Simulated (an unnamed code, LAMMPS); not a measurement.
# A ladder of settings on liquid Al at 1100 K (121 atoms)

One fixed geometry of liquid Al at 1100 K (121 atoms) is solved on a ladder of settings. A setting counts as converged where the r.m.s. difference of forces stays under 1 % of the r.m.s. force.

Method: Kohn-Sham DFT, PBE, PAW (set soft_2), plane waves, in the unnamed code.

## Step 1: Set-up

The cell holds 121 atoms: 121 Al. Its edges and angles: a = 13.206 Å, b = 13.206 Å, c = 13.206 Å, α = 90.0°, β = 90.0°, γ = 90.0°. 121 atoms (121 Al) placed at random at 2.39 g/cm³, melted at 1400 K for 10 ps at fixed volume with the Finnis-Sinclair Al potential (Mendelev, file Al_mm.eam.fs of the LAMMPS distribution). Snapshot at the end of a hold of 10 ps at 1100 K and zero pressure.

Before any run, some limits are plain. The starting topology of bonds comes from the classical model, and needn't be the one that DFT or experiment would give. The electron count is odd and the run has no spin polarisation.

## Step 2: Making the structure

A classical potential supplies the starting structure, since it reaches far longer times than DFT.

This step: classical MD, Finnis-Sinclair Al potential (Mendelev, file Al_mm.eam.fs of the LAMMPS distribution) (LAMMPS 22 Jul 2025 - Update 4).

Input file in.lmp:

```
# melt-quench of Al121
units metal
atom_style atomic
boundary p p p
region box block 0 13.1428 0 13.1428 0 13.1428
create_box 1 box
mass 1 26.9815   # Al
create_atoms 1 random 121 98594 NULL overlap 1.91 maxtry 2000
pair_style eam/fs
pair_coeff * * Al_mm.eam.fs Al
neigh_modify delay 0 every 1 check yes
thermo_style custom step time temp pe press density
thermo_modify norm yes
timestep 0.002
thermo 100
min_style cg
minimize 1e-4 1e-4 200 2000
reset_timestep 0
velocity all create 1400 98595 mom yes dist gaussian
fix lim all nve/limit 0.05
fix lan all langevin 1400 1400 0.2 98596 zero yes
thermo 500
run 1000 post no
unfix lim
unfix lan
thermo 833
fix md all nvt temp 1400 1400 0.2
run 5000 post no
unfix md
thermo 833
fix md all npt temp 1400 1100 0.2 iso 0 0 2
run 2500 post no
unfix md
compute msd all msd com yes
thermo 1250
fix md all npt temp 1100 1100 0.2 iso 0 0 2
run 5000 post no
print "== T1100: mean square displacement over the hold $(c_msd[4]:%.2f) A^2"
unfix md
uncompute msd
write_dump all custom T1100.dump id type xs ys zs modify sort id
```

Run with:

```bash
$ lmp -in in.lmp -log none -nocite
```

Numbers of over 12 decimals in the logs are rounded to 6 here.

The log of the run:

```text
LAMMPS (22 Jul 2025 - Update 4)
Created orthogonal box = (0 0 0) to (13.1428 13.1428 13.1428)
Created 121 atoms
   Step          Time           Temp          PotEng         Press         Density
         0   0              0             -2.2914377      209201.59      2.3880173
        51   0.102          0             -3.2745191     -37685.032      2.3880173
Minimization stats:
  Stopping criterion = energy tolerance
  Energy initial, next-to-last, final =
     -2.29143768024353  -3.27430501366735  -3.27451907599868
  Force two-norm initial, final = 60.80968 0.29404832
  Iterations, force evaluations = 51 56
   Step          Time           Temp          PotEng         Press         Density
         0   0              1400          -3.2745191     -27467.892      2.3880173
       500   1              1484.9432     -3.0821802      22265.126      2.3880173
      1000   2              1401.6449     -3.0698996      19327.893      2.3880173
   Step          Time           Temp          PotEng         Press         Density
      1000   2              1401.6449     -3.0698996      19327.893      2.3880173
      1666   3.332          1368.6716     -3.0888884      17758.563      2.3880173
      2499   4.998          1518.5378     -3.0784303      20402.702      2.3880173
      3332   6.664          1373.103      -3.0813698      21163.197      2.3880173
      4165   8.33           1303.4328     -3.0865627      15290.315      2.3880173
      4998   9.996          1532.2802     -3.0959929      14021.661      2.3880173
      5831   11.662         1310.0863     -3.0914487      13928.92       2.3880173
[... 1 line left out ...]
   Step          Time           Temp          PotEng         Press         Density
[... 5 lines left out ...]
   Step          Time           Temp          PotEng         Press         Density
[... 2 lines left out ...]
     10000   20             917.05038     -3.1282637     -4351.694       2.3610764
     11250   22.5           1229.913      -3.0899003     -3235.1771      2.3219438
     12500   25             1103.8695     -3.129508       6839.0534      2.4014249
     13500   27             1145.6906     -3.1117862      1378.0833      2.3539025
== T1100: mean square displacement over the hold 42.73 A^2
```

## Step 3: Plane-wave single point

The first run fixes the reference, at a cutoff of 420 eV.

Input file input.yaml:

```yaml
crystal:
  lattice:
    - [13.20599, 0.0, 0.0]
    - [0.0, 13.20599, 0.0]
    - [0.0, 0.0, 13.20599]
  atoms:
    - { symbol: Al, position: [0.47997, 0.8612, 0.79054] }
    - { symbol: Al, position: [0.89323, 0.63317, 0.25509] }
    - { symbol: Al, position: [0.58327, 0.02472, 0.90549] }
    - { symbol: Al, position: [0.42787, 0.0503, 0.74355] }
    - { symbol: Al, position: [0.93112, 0.05262, 0.56302] }
    - { symbol: Al, position: [0.04079, 0.14278, 0.67969] }
    - { symbol: Al, position: [0.29444, 0.65138, 0.85939] }
    - { symbol: Al, position: [0.91081, 0.38349, 0.03982] }
    - { symbol: Al, position: [0.89226, 0.7656, 0.42295] }
    - { symbol: Al, position: [0.75076, 0.91207, 0.88336] }
    - { symbol: Al, position: [0.07975, 0.93382, 0.56] }
    - { symbol: Al, position: [0.14506, 0.35366, 0.88684] }
    - { symbol: Al, position: [0.7024, 0.12142, 0.34478] }
    - { symbol: Al, position: [0.43563, 0.83763, 0.1508] }
    - { symbol: Al, position: [0.18089, 0.90416, 0.91066] }
    - { symbol: Al, position: [0.17859, 0.2715, 0.28928] }
    - { symbol: Al, position: [0.36294, 0.82846, 0.95764] }
    - { symbol: Al, position: [0.6538, 0.60498, 0.98453] }
    - { symbol: Al, position: [0.5207, 0.25588, 0.7468] }
    - { symbol: Al, position: [0.76757, 0.80088, 0.59183] }
    - { symbol: Al, position: [0.84889, 0.03342, 0.20155] }
    - { symbol: Al, position: [0.60138, 0.57811, 0.29567] }
    - { symbol: Al, position: [0.14318, 0.70779, 0.75806] }
    - { symbol: Al, position: [0.57787, 0.81005, 0.94774] }
    - { symbol: Al, position: [0.02341, 0.92766, 0.74422] }
    - { symbol: Al, position: [0.70286, 0.52066, 0.46792] }
    - { symbol: Al, position: [0.17508, 0.64249, 0.54056] }
    - { symbol: Al, position: [0.5503, 0.45354, 0.103] }
    - { symbol: Al, position: [0.26988, 0.75027, 0.29377] }
    - { symbol: Al, position: [0.69056, 0.75195, 0.77278] }
    - { symbol: Al, position: [0.14639, 0.60145, 0.20237] }
    - { symbol: Al, position: [0.78827, 0.19023, 0.51419] }
    [... 83 atom lines left out ...]
    - { symbol: Al, position: [0.40407, 0.60473, 0.27102] }
    - { symbol: Al, position: [0.62654, 0.60486, 0.63929] }
    - { symbol: Al, position: [0.1641, 0.10677, 0.87588] }
    - { symbol: Al, position: [0.81221, 0.92827, 0.7022] }
    - { symbol: Al, position: [0.36203, 0.37757, 0.59896] }
    - { symbol: Al, position: [0.76343, 0.11211, 0.71165] }
kpoints:
  mp_grid: { grid: [2, 2, 2] }
hamiltonian:
  xc: pbe
scf:
  occupations: { method: fermi_dirac, width: 0.1 }
output:
  forces: true
  stress: true
  populations: true
  dos:
    method: { smearing: { sigma: 0.1 } }
    de: 0.1
    projected: { site_lists: { Al: [Al] } }
  eigenvalues: true
  write_density: true
  write_potential: true
  volumetric_format: npy
```

Run with:

```bash
$ dft run input.yaml --threads 4 --pin off --max-ram 8192MiB --backend cpu --events-out ev --progress --plain --runs-dir out
```

The log of the run:

```text
Engine: dft, aarch64-unknown-linux-gnu
Pseudopotentials: kind: paw
Pseudopotential: Al, paw, valence charge 3, recommended cutoff 420 eV (normal), Al.paw
Functional definition: PBE
  parameter kappa = 0.804
  parameter beta = 0.066725
  exchange = pbe_x(kappa = kappa, mu = beta*pi^2/3)
  correlation = pbe_c(beta = beta)
Crystal: 121 atoms, lattice volume = 2303.101 Å³
Basis set: ecut = 420 eV, 45025 PW (Γ), exchange–correlation on 180×180×180 points (8 copies of the dense FFT grid, shifted against one another)
Bands: 303, of which v1, the nominal top of the filled ones, is band 182 counted from 1 (181 counted from 0)
Symmetry: 1 space group operations
Space group: P1 (ITA 1), of the structure as read, at distance tolerance 1.3e-4 Å
k-points: 8
Non-local potential: Al, projectors of the file, l = 0: 2, l = 1: 2, l = 2: 1
PAW form: soft (Blöchl's): semilocal exchange-correlation on the pseudo side does not see the compensation charge
PAW one-centre angular grid: Al, 110 points (default); XC on 64 Gauss nodes
Initial density: superposition of atomic densities (neutral atoms: chi_scale 0, normalization atom), corrected by the library's trained network
Initial wavefunctions: pseudopotential atomic-orbital guess
Functional: x = pbe(κ = 0.804, μ = 0.219515), c = pbe(β = 0.066725)
SCF iter   1: F=—  HF=-64999.920837 eV  |F-HF|=—  |Δ(HF+E_count)|=         —  Δρ=1.58e-3  dr2=2.18e-1  ethr=1.77e-3  ⟨swp⟩=6.8  Hψ=12351  notcnv=0  defer=124
preconditioner: auto → Kerker (q_TF=auto, 2.005 Å⁻¹)  [metal: Δε(μ)=0.001 eV  Ē_g=6.180 eV  σ=0.100 eV  W_gap=0.00  n_scr=304 (ndim 8)  ℏωp=14.7 eV  f_vac=0.000  D(μ)=56.59/eV (n_scr^D=364)]
SCF iter   2: F=—  HF=-64999.925634 eV  |F-HF|=—  |Δ(HF+E_count)|=   4.80e-3  Δρ=9.54e-4  dr2=6.14e-2  ethr=6.00e-5  ⟨swp⟩=2.0  Hψ=2827  notcnv=0  defer=124
SCF iter   3: F=—  HF=-64999.922025 eV  |F-HF|=—  |Δ(HF+E_count)|=   3.61e-3  Δρ=1.58e-4  dr2=1.90e-3  ethr=1.69e-5  ⟨swp⟩=2.9  Hψ=3736  notcnv=0  defer=124
SCF iter   4: F=—  HF=-64999.921894 eV  |F-HF|=—  |Δ(HF+E_count)|=   1.31e-4  Δρ=5.83e-5  dr2=2.33e-4  ethr=5.24e-7  ⟨swp⟩=1.2  Hψ=2213  notcnv=0  defer=124
SCF iter   5: F=—  HF=-64999.921892 eV  |F-HF|=—  |Δ(HF+E_count)|=   2.52e-6  Δρ=1.56e-5  dr2=1.77e-5  ethr=6.41e-8  ⟨swp⟩=2.5  Hψ=3548  notcnv=0  defer=124
SCF iter   6: F=—  HF=-64999.921408 eV  |F-HF|=—  |Δ(HF+E_count)|=   4.84e-4  Δρ=6.13e-6  dr2=2.43e-6  ethr=4.88e-9  ⟨swp⟩=2.0  Hψ=3700  notcnv=0  defer=124
SCF iter   7: F=—  HF=-64999.921408 eV  |F-HF|=—  |Δ(HF+E_count)|=   4.28e-7  Δρ=1.71e-6  dr2=2.15e-7  ethr=6.70e-10  ⟨swp⟩=2.0  Hψ=3303  notcnv=0  defer=124
SCF iter   8: F=-64999.921408 eV  HF=-64999.921408 eV  |F-HF|=1.36e-9  |Δ(HF+E_count)|=   4.91e-8  Δρ=6.73e-7  dr2=2.33e-8  ethr=2.75e-11  ⟨swp⟩=20.0  Hψ=16266  notcnv=0
SCF 1 converged in 8 iterations: F = -64999.921408 eV  dr2 = 2.33e-8
  greatest PAW one-centre occupation: 0.494 electrons in one spin orbital (limit 2), on the Al atom at site 86 (counted from 0), in its partial waves of l = 0
SCF converged after 8 iterations
Free energy (F): -64999.921408 eV
Harris-Foulkes:  -64999.921408 eV  (|F-HF|=1.36e-9)
Internal energy: -64998.062682 eV  (E = F + TS)
E sigma→0 (E₀):  -64998.992045 eV
Entropy (-TS):   -1.858727 eV (-15.361 meV/atom)
Fermi energy:    6.379704 eV
--- Per-component energies (eV) ---
  E_band       = 821.709230
  E_kinetic    = 2638.106879
  E_local      = 348.085009  (includes V_loc(G=0)·N_el)
  E_nonlocal   = 1301.997488
  E_hartree    = 198.338823
  E_xc         = -4740.310074
  E_vxc        = -3411.849594  (∫ρ·V_xc dr)
  E_paw        = -56556.014395  (= ΣΔE_a)
  E_vpaw       = -451.308505  (= ΣTr[D̂ρ^β])
  E_aug_tail   = -0.000253  (compensation charges beyond the density's cutoff)
  E_ewald      = -8188.266159
  E_smearing   = -1.858727  (= −TS)
  E_closure    = 0.000000  (closes the sum)
  Σ components = -64999.921408   (vs F -64999.921408, Δ=0.00e0)
--- Forces (eV/Å), atoms counted from 1 ---
  atom   1  Al    -0.48061957    -0.25526516     0.33174179
  atom   2  Al     0.71625512    -0.52036222     0.08344584
  atom   3  Al    -0.47181910    -0.49505277    -0.80002006
  atom   4  Al    -0.07841469     0.89320705    -0.41802185
  atom   5  Al    -0.53681127     0.04672527    -0.52817157
  atom   6  Al     0.82035083     0.29096647    -0.39719743
  atom   7  Al     0.58372591     0.28459206     0.87824879
  atom   8  Al     0.80555087    -0.80826649    -0.03961369
  atom   9  Al    -0.80322765    -0.19739038     0.05955227
  atom  10  Al    -0.51804751     0.43624277    -0.47892134
  atom  11  Al    -0.23440739    -0.73861046    -0.48017725
  atom  12  Al     0.38248271    -0.80816196     0.08614896
  atom  13  Al    -0.19844829    -0.18075402    -0.39298786
  atom  14  Al     0.20026327    -0.07388705     0.10472990
[...]
atom 120  Al    -0.62338672     0.74010986    -1.14183781
  atom 121  Al     0.20393306    -1.83783927     0.52793568
  max |Σ_I F_I| component: 1.09e-5 eV/Å
--- Stress (GPa, compression-positive) ---
        1.591436       0.226346       0.188857
        0.226346       2.213894       0.182751
        0.188857       0.182751       1.607929
  P = ⅓ Tr σ = 1.8044 GPa (18.044 kbar)
--- Band table (eV; the first three rows and the last of 8) ---
  k-point 0: bands = ["-3.9972", "-3.4383", "-3.3101", "-3.2648", [... 287 levels ...], "10.2278", "10.2397", "10.2602", "10.2810", "10.3345", "10.3494", "10.3781", "10.4102", "10.4311", "10.4357", "10.4499", "10.5002"]
[...]
--- Löwdin populations: 121 sites ---
  site symbol       q [e]
     0     Al      2.9790
     1     Al      2.9324
     2     Al      2.9568
[...]
120     Al      2.9617
  spilling = 0.012684 (of n_electrons = 363.000000)
```

Elapsed: 5.3 min, on 4 threads of Arm Neoverse V1, shared host; peak memory 6.3 GiB.

The column dr2 measures how far the density is from self-consistency, as an energy; F and HF (Harris–Foulkes) agree once it is small.

The program notes that it cut back its work space to fit the memory limit.

Numbers from this run:

```
free energy                             : -64999.9214 eV
free energy per atom                    : -537.1894 eV/atom
SCF cycles                              : 8
pressure                                : 1.804 GPa
r.m.s. force component                  : 0.8048 eV/Å
longest force                           : 4.515 eV/Å
Fermi energy                            : 6.38 eV
levels partly filled by over 2 per cent : 177
spilling of the projection              : 0.01268
```

The r.m.s. force component of 0.80 eV/Å and the pressure of 1.8 GPa set the scale for the differences below.

## Step 4: Cutoff 300 eV

A lower cutoff means fewer plane waves; the question is what that does to the forces. It goes from 420 to 300 eV.

input.yaml, the sections that differ from step 3:

```yaml
output:
  forces: true
  stress: true
  populations: true
  dos:
    method: { smearing: { sigma: 0.08 } }
    de: 0.1
    projected: { site_lists: { Al: [Al] } }
  eigenvalues: true
basis:
  ecutwfc: "300 eV"
# crystal, kpoints, hamiltonian, scf: as in step 3
```

The log of the run:

```text
Warning: basis.ecutwfc = 300 eV is below the records' recommended 420 eV, and the density's cutoff is lower with it unless basis.ecutrho_ratio is high enough to keep the records' density cutoff: compare with a run at a higher cutoff
[...]
Crystal: 121 atoms, lattice volume = 2303.101 Å³
Basis set: ecut = 300 eV, 27201 PW (Γ), exchange–correlation on 150×150×150 points (8 copies of the dense FFT grid, shifted against one another)
Bands: 303, of which v1, the nominal top of the filled ones, is band 182 counted from 1 (181 counted from 0)
Symmetry: 1 space group operations
[...]
k-points: 8
[...]
SCF iter   1: F=—  HF=-64996.333675 eV  |F-HF|=—  |Δ(HF+E_count)|=         —  Δρ=1.83e-3  dr2=2.20e-1  ethr=1.77e-3  ⟨swp⟩=6.6  Hψ=12579  notcnv=0  defer=123
[...]
SCF iter   8: F=-64996.355523 eV  HF=-64996.355523 eV  |F-HF|=1.70e-8  |Δ(HF+E_count)|=   1.02e-7  Δρ=1.38e-6  dr2=6.63e-8  ethr=2.75e-11  ⟨swp⟩=15.2  Hψ=10715  notcnv=0
SCF 1 converged in 8 iterations: F = -64996.355523 eV  dr2 = 6.63e-8
[...]
SCF converged after 8 iterations
Free energy (F): -64996.355523 eV
[...]
Internal energy: -64994.496656 eV  (E = F + TS)
E sigma→0 (E₀):  -64995.426089 eV
Entropy (-TS):   -1.858867 eV (-15.363 meV/atom)
Fermi energy:    6.392391 eV
[...]
--- Forces (eV/Å), atoms counted from 1 ---
  atom   1  Al    -0.47195773    -0.25842090     0.34862977
  atom   2  Al     0.71457914    -0.54044252     0.07972512
  atom   3  Al    -0.50084228    -0.51398311    -0.82587466
  atom   4  Al    -0.09053418     0.91652121    -0.42677734
  atom   5  Al    -0.52848709     0.05192639    -0.51165122
  atom   6  Al     0.81961875     0.27369403    -0.39204696
  atom   7  Al     0.57855902     0.29643796     0.89406269
  atom   8  Al     0.84146901    -0.82527206    -0.03063218
  atom   9  Al    -0.79046428    -0.18727934     0.06117332
  atom  10  Al    -0.49439777     0.45856431    -0.47067624
  atom  11  Al    -0.24324858    -0.74916273    -0.48730164
  atom  12  Al     0.38399329    -0.83768126     0.07928750
  atom  13  Al    -0.19534691    -0.19183601    -0.40756662
  atom  14  Al     0.19710932    -0.07283200     0.11601307
[...]
atom 120  Al    -0.64780912     0.72393510    -1.14274737
  atom 121  Al     0.20435879    -1.84887645     0.51732993
  max |Σ_I F_I| component: 1.22e-4 eV/Å
--- Stress (GPa, compression-positive) ---
        1.822896       0.212000       0.192532
        0.212000       2.456726       0.192923
        0.192532       0.192923       1.855562
  P = ⅓ Tr σ = 2.0451 GPa (20.451 kbar)
--- Band table (eV; the first three rows and the last of 8) ---
[...]
--- Löwdin populations: 121 sites ---
  site symbol       q [e]
     0     Al      2.9787
     1     Al      2.9324
     2     Al      2.9564
[...]
120     Al      2.9615
  spilling = 0.012750 (of n_electrons = 363.000000)
```

The job ended after 3.1 min (4 threads; peak memory 5.8 GiB; 12 min of CPU time).

The program notes that the cutoff lies under the one recommended for these potentials.

Forces differ from the reference by 12 meV/Å r.m.s., 1.5 % of their size, over a tolerance of 1 %; the energy by +29 meV/atom and the pressure by +0.24 GPa. The setting is coarser than the default on purpose.

## Step 5: Norm-conserving potentials (544 eV)

The potentials are swapped, which tests an error that a higher cutoff doesn't remove. Both sets freeze the same number of core electrons. Besides, the cutoff goes from 420 to 544 eV.

This step: Kohn-Sham DFT, PBE, norm-conserving pseudopotentials, plane waves (unnamed code).

Edit input.yaml of step 4 so:

```diff
@@ -11,2 +11,3 @@
   xc: pbe
+  pseudopotentials: { kind: nc }
 scf:
@@ -22,3 +23 @@
   eigenvalues: true
-basis:
-  ecutwfc: "300 eV"
```

The log of the run:

```text
[...]
Crystal: 121 atoms, lattice volume = 2303.101 Å³
Basis set: ecut = 544.227725 eV, 66539 PW (Γ), exchange–correlation on 216×216×216 points (8 copies of the dense FFT grid, shifted against one another)
Bands: 303, of which v1, the nominal top of the filled ones, is band 182 counted from 1 (181 counted from 0)
Symmetry: 1 space group operations
[...]
k-points: 8
[...]
SCF iter   1: F=—  HF=-20212.002114 eV  |F-HF|=—  |Δ(HF+E_count)|=         —  Δρ=2.54e-2  dr2=3.68e1  ethr=3.10e-3  ⟨swp⟩=8.8  Hψ=21580  notcnv=0  defer=130
[...]
SCF iter   8: F=—  HF=-20203.796878 eV  |F-HF|=—  |Δ(HF+E_count)|=   1.35e-4  Δρ=3.56e-6  dr2=4.55e-7  ethr=1.63e-9  ⟨swp⟩=2.6  Hψ=6254  notcnv=0  defer=214
SCF iter   9: F=-20203.796878 eV  HF=-20203.796878 eV  |F-HF|=6.69e-9  |Δ(HF+E_count)|=   7.71e-8  Δρ=7.46e-7  dr2=3.30e-8  ethr=2.75e-11  ⟨swp⟩=45.5  Hψ=19107  notcnv=0
SCF 1 converged in 9 iterations: F = -20203.796878 eV  dr2 = 3.30e-8
SCF converged after 9 iterations
Free energy (F): -20203.796878 eV
[...]
Internal energy: -20201.938866 eV  (E = F + TS)
E sigma→0 (E₀):  -20202.867872 eV
Entropy (-TS):   -1.858012 eV (-15.355 meV/atom)
Fermi energy:    6.365153 eV
[...]
Σ components = -20203.796878   (vs F -20203.796878, Δ=0.00e0)
--- Forces (eV/Å), atoms counted from 1 ---
  atom   1  Al    -0.47934519    -0.25792910     0.33580943
  atom   2  Al     0.71805089    -0.52211069     0.08156030
  atom   3  Al    -0.47107243    -0.49765754    -0.80210704
  atom   4  Al    -0.07833618     0.89311245    -0.41818661
[...]
atom 121  Al     0.20840737    -1.83815544     0.52887874
  max |Σ_I F_I| component: 1.74e-5 eV/Å
--- Stress (GPa, compression-positive) ---
        1.575445       0.226579       0.188244
        0.226579       2.201788       0.180491
        0.188244       0.180491       1.595632
  P = ⅓ Tr σ = 1.7910 GPa (17.910 kbar)
--- Band table (eV; the first three rows and the last of 8) ---
[...]
--- Löwdin populations: 121 sites ---
  site symbol       q [e]
     0     Al      2.9788
     1     Al      2.9319
     2     Al      2.9566
[...]
120     Al      2.9620
  spilling = 0.012774 (of n_electrons = 363.000000)
```

The job ended after 23 min (4 threads; peak memory 7.5 GiB; 88 min of CPU time).

The program notes that it cut back its work space to fit the memory limit.

Forces differ from the reference by 2.2 meV/Å r.m.s., 0.27 % of their size. It took 23 min and 9 cycles; the reference's time can't be set against it, since the two runs asked for unlike analyses.

[end of part 1 of 2]

[Logs are printed without paths, hosts, clocks, repeated set-up lines and the standing remarks that a program may print on its own settings, such as how far it seeks lower states.]

[Hosts, paths, dates, database ids (printed as entryN), source tags and the programs' standing remarks are cut or masked in the printed files.]
